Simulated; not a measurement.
# Pulling apart: C2, between Ag (111) faces with pyramids, part 6 of 6

Wanted: the geometry, energy and conductance at each step of a pull.

DFT PBE, plane waves, PAW; relaxation of a junction, electrodes held but for their tips (the session's first sound run).

So far, conductance of the junction (G₀): step 3 (transmission, displacement 0 Å) 0.130; step 5 (displacement 0.3 Å) 0.123; step 7 (displacement 0.6 Å) 0.113; step 9 (displacement 0.9 Å) 0.0980; step 11 (displacement 1.3 Å) 0.0725.

## 14. Transmission, displacement 1.8 Å

This step: DFT PBE, plane waves, PAW; transmission of a junction between electrodes.

The transmission is computed for this geometry in the same way.

File input.yaml:

```yaml
crystal:
  lattice:
    - [8.8034794258, 0.0, 0.0]
    - [4.4017397129, 7.6240368244, 0.0]
    - [0.0, 0.0, 28.4775920478]
  atoms:
    - { symbol: Ag, position: [0.722222222, 0.722222222, 1.0e-10] }
    - { symbol: Ag, position: [0.722222222, 0.055555556, 1.0e-10] }
    - { symbol: Ag, position: [0.722222222, 0.388888889, 1.0e-10] }
    - { symbol: Ag, position: [0.055555556, 0.722222222, 1.0e-10] }
    - { symbol: Ag, position: [0.0555555557, 0.0555555557, 1.0e-10] }
    - { symbol: Ag, position: [0.0555555557, 0.3888888887, 1.0e-10] }
    - { symbol: Ag, position: [0.388888889, 0.722222222, 1.0e-10] }
    - { symbol: Ag, position: [0.3888888887, 0.0555555557, 1.0e-10] }
    - { symbol: Ag, position: [0.388888889, 0.388888889, 1.0e-10] }
    - { symbol: Ag, position: [0.8333333333, 0.8333333333, 0.0841364546] }
    - { symbol: Ag, position: [0.833333333, 0.166666667, 0.0841364546] }
    - { symbol: Ag, position: [0.833333333, 0.5, 0.0841364546] }
    - { symbol: Ag, position: [0.166666667, 0.833333333, 0.0841364546] }
    - { symbol: Ag, position: [0.1666666667, 0.1666666667, 0.0841364546] }
    - { symbol: Ag, position: [0.166666667, 0.5, 0.0841364546] }
    - { symbol: Ag, position: [0.5, 0.833333333, 0.0841364546] }
    - { symbol: Ag, position: [0.5, 0.166666667, 0.0841364546] }
    - { symbol: Ag, position: [0.5, 0.5, 0.0841364546] }
    - { symbol: Ag, position: [0.9444444443, 0.9444444443, 0.1682729081] }
    - { symbol: Ag, position: [0.944444444, 0.277777778, 0.1682729081] }
    - { symbol: Ag, position: [0.9444444443, 0.6111111113, 0.1682729081] }
    - { symbol: Ag, position: [0.277777778, 0.944444444, 0.1682729081] }
    - { symbol: Ag, position: [0.277777778, 0.277777778, 0.1682729081] }
    - { symbol: Ag, position: [0.277777778, 0.611111111, 0.1682729081] }
    - { symbol: Ag, position: [0.6111111113, 0.9444444443, 0.1682729081] }
    - { symbol: Ag, position: [0.611111111, 0.277777778, 0.1682729081] }
    - { symbol: Ag, position: [0.611111111, 0.611111111, 0.1682729081] }
    - { symbol: Ag, position: [0.3934266919, 0.3934266919, 0.250394357] }
    - { symbol: Ag, position: [0.7131466162, 0.3934266919, 0.250394357] }
    - { symbol: Ag, position: [0.3934266919, 0.7131466162, 0.250394357] }
    - { symbol: Ag, position: [0.5, 0.5, 0.3631888168] }
    - { symbol: C, position: [0.5, 0.5, 0.4359011198] }
    - { symbol: C, position: [0.5, 0.5, 0.4799624265] }
    - { symbol: Ag, position: [0.5, 0.5, 0.5526747295] }
    - { symbol: Ag, position: [0.6065733081, 0.6065733081, 0.6654691893] }
    - { symbol: Ag, position: [0.2868533838, 0.6065733081, 0.6654691893] }
    - { symbol: Ag, position: [0.6065733081, 0.2868533838, 0.6654691893] }
    - { symbol: Ag, position: [0.388888889, 0.388888889, 0.7475906381] }
    - { symbol: Ag, position: [0.388888889, 0.722222222, 0.7475906381] }
    - { symbol: Ag, position: [0.3888888887, 0.0555555557, 0.7475906381] }
    - { symbol: Ag, position: [0.722222222, 0.388888889, 0.7475906381] }
    - { symbol: Ag, position: [0.722222222, 0.722222222, 0.7475906381] }
    - { symbol: Ag, position: [0.722222222, 0.055555556, 0.7475906381] }
    - { symbol: Ag, position: [0.0555555557, 0.3888888887, 0.7475906381] }
    - { symbol: Ag, position: [0.055555556, 0.722222222, 0.7475906381] }
    - { symbol: Ag, position: [0.0555555557, 0.0555555557, 0.7475906381] }
    - { symbol: Ag, position: [0.5, 0.5, 0.8317270916] }
    - { symbol: Ag, position: [0.5, 0.833333333, 0.8317270916] }
    - { symbol: Ag, position: [0.5, 0.166666667, 0.8317270916] }
    - { symbol: Ag, position: [0.833333333, 0.5, 0.8317270916] }
    - { symbol: Ag, position: [0.8333333333, 0.8333333333, 0.8317270916] }
    - { symbol: Ag, position: [0.833333333, 0.166666667, 0.8317270916] }
    - { symbol: Ag, position: [0.166666667, 0.5, 0.8317270916] }
    - { symbol: Ag, position: [0.166666667, 0.833333333, 0.8317270916] }
    - { symbol: Ag, position: [0.1666666667, 0.1666666667, 0.8317270916] }
    - { symbol: Ag, position: [0.611111111, 0.611111111, 0.9158635461] }
    - { symbol: Ag, position: [0.6111111113, 0.9444444443, 0.9158635461] }
    - { symbol: Ag, position: [0.611111111, 0.277777778, 0.9158635461] }
    - { symbol: Ag, position: [0.9444444443, 0.6111111113, 0.9158635461] }
    - { symbol: Ag, position: [0.9444444443, 0.9444444443, 0.9158635461] }
    - { symbol: Ag, position: [0.944444444, 0.277777778, 0.9158635461] }
    - { symbol: Ag, position: [0.277777778, 0.611111111, 0.9158635461] }
    - { symbol: Ag, position: [0.277777778, 0.944444444, 0.9158635461] }
    - { symbol: Ag, position: [0.277777778, 0.277777778, 0.9158635461] }
kpoints:
  mp_grid: { grid: [4, 4, 1] }
scf:
  occupations: { method: fermi_dirac, width: 0.1 }
hamiltonian:
  xc: pbe
output:
  transmission:
    leads: [[55, 0]]
    e_range: [-0.42, 0.42]
    de: 0.035
    kmesh: [4, 4]
  write_potential: true
  write_density: true
  volumetric_format: npy
```

Started as:

```bash
$ dft run input.yaml --threads 16 --pin off --max-ram 61440MiB --backend cuda --events-out ev --progress --plain --runs-dir out --max-vram 78GiB
```

Numbers of over 12 decimals in the logs are rounded to 6 here.

The log of the run:

```text
[...]
Crystal: 64 atoms, lattice volume = 1911.360 Å³
Basis set: ecut = 420 eV, 37421 PW (Γ)
Bands: 712, of which v1, the nominal top of the filled ones, is band 593 counted from 1 (592 counted from 0)
Symmetry: 12 space group operations
[...]
k-points: 4 of 16
[...]
transmission: 144 of 144 steps passed
[...]
SCF converged after 17 iterations
[...]
--- Transmission ---
  basis      : 583 plane waves across, 36 finite elements along
  points     : 4, standing for a mesh of 4 x 4
  on the GPU : 4 of these points
[...]
filled         : 1.8 meV over the level at which it is neutral
    channels       : 7.687500e0 a spin
[...]
junction   : crystal 0 to crystal 0, -0.50 to 25.58 Å
    transmission   : 4.169937e-2 a spin
[...]
resistance     : 2.0158e-1 Ω µm² beyond half of each lead's own
```

Elapsed: 50 s, on 1 × NVIDIA GB200 with 16 threads of Arm Neoverse V2, shared host; peak memory 5.6 GiB; 6 min of CPU time.

The conductance is 0.0427 G₀. The conductance is 0.59 times that of the last run that gave one. The lead's Hamiltonian steps by 35.1 meV, which the program calls too much for a lead. The largest term of the program's error estimate is 28 %, from band edges of the leads and from resonances.

## 15. Side by side

Times are for 1 × NVIDIA GB200 with 16 threads of Arm Neoverse V2, shared host. The runs compared:

| no. | displacement (Å) | conductance at 300 K (G₀) | time | memory (GiB) |
| --- | --- | --- | --- | --- |
| 1 | 0 | 0.1303 | 53 s | 5.9 |
| 2 | 0.3 | 0.1235 | 56 s | 6.1 |
| 3 | 0.6 | 0.1132 | 49 s | 6.1 |
| 4 | 0.9 | 0.09796 | 51 s | 6.0 |
| 5 | 1.3 | 0.07250 | 47 s | 6.1 |
| 6 | 1.8 | 0.04273 | 50 s | 5.6 |

The runs together. Table of transmission by energy, zero at the Fermi level:

| energy (eV) | 0 | 0.3 | 0.6 | 0.9 | 1.3 | 1.8 |
| --- | --- | --- | --- | --- | --- | --- |
| -0.420 | 0.639 | 1.80 | 0.358 | 0.202 | 0.125 | 0.0634 |
| -0.350 | 0.277 | 0.376 | 0.865 | 1.88 | 0.360 | 0.157 |
| -0.315 | 0.229 | 0.253 | 0.310 | 0.458 | 0.977 | 0.59 |
| -0.245 | 0.18 | 0.175 | 0.165 | 0.148 | 0.112 | 0.0574 |
| -0.175 | 0.155 | 0.146 | 0.132 | 0.114 | 0.0831 | 0.0463 |
| -0.105 | 0.138 | 0.128 | 0.115 | 0.0985 | 0.0732 | 0.0429 |
| -0.070 | 0.132 | 0.122 | 0.110 | 0.0942 | 0.0706 | 0.0422 |
| 0.000 | 0.124 | 0.116 | 0.105 | 0.0903 | 0.0680 | 0.0417 |
| 0.070 | 0.145 | 0.148 | 0.146 | 0.132 | 0.0886 | 0.0442 |
| 0.105 | 0.162 | 0.163 | 0.155 | 0.144 | 0.122 | 0.0530 |
| 0.175 | 0.165 | 0.159 | 0.151 | 0.141 | 0.124 | 0.102 |
| 0.245 | 0.151 | 0.144 | 0.135 | 0.124 | 0.113 | 0.101 |
| 0.315 | 0.200 | 0.204 | 0.203 | 0.191 | 0.151 | 0.104 |
| 0.350 | 0.282 | 0.304 | 0.314 | 0.307 | 0.258 | 0.152 |
| 0.420 | 0.350 | 0.350 | 0.339 | 0.327 | 0.315 | 0.278 |

## 16. Outcome

```json
{"conductance at 0 Å": "0.130 G₀", "conductance at 0.3 Å": "0.123 G₀", "conductance at 0.6 Å": "0.113 G₀", "conductance at 0.9 Å": "0.0980 G₀", "conductance at 1.3 Å": "0.0725 G₀", "conductance at 1.8 Å": "0.0427 G₀", "largest mean force between two steps, from the relaxed energies": "1.66 nN"}
```

Along the trace the conductance goes from 0.130 G₀ to 0.0427 G₀. The mean force, from the relaxations' energies at zero smearing, peaks at 1.66 nN between 0.9 and 1.3 Å, and it has not fallen to half of that by the last step, so the contact still bears load. From the first step to the last, the distance that grows most is that between a tip atom and the electrode behind it, from 2.87 to 3.60 Å. Only 10 atoms are free, and every relaxation keeps 12 symmetry operations or more, which bars some slips and sideways moves. On the relaxations' thin mesh such forces are good to some tenths of a nN. Each step is relaxed from the one before without thermal motion; a real trace also samples thermal rearrangements. Transport is coherent and elastic here: the atoms are frozen, so scattering by vibrations plays no part. In 6 runs the program finds the step of the lead's Hamiltonian too large, so longer leads may change the transmission. One term of the program's error estimate for a conductance, of a junction or of the perfect wire, reaches 202 % in this session.

[Logs are printed without paths, hosts, clocks, repeated set-up lines and the standing remarks that a program may print on its own settings, such as how far it seeks lower states.]

[Hosts, paths, dates, database ids (printed as entryN), source tags and the programs' standing remarks are cut or masked in the printed files.]
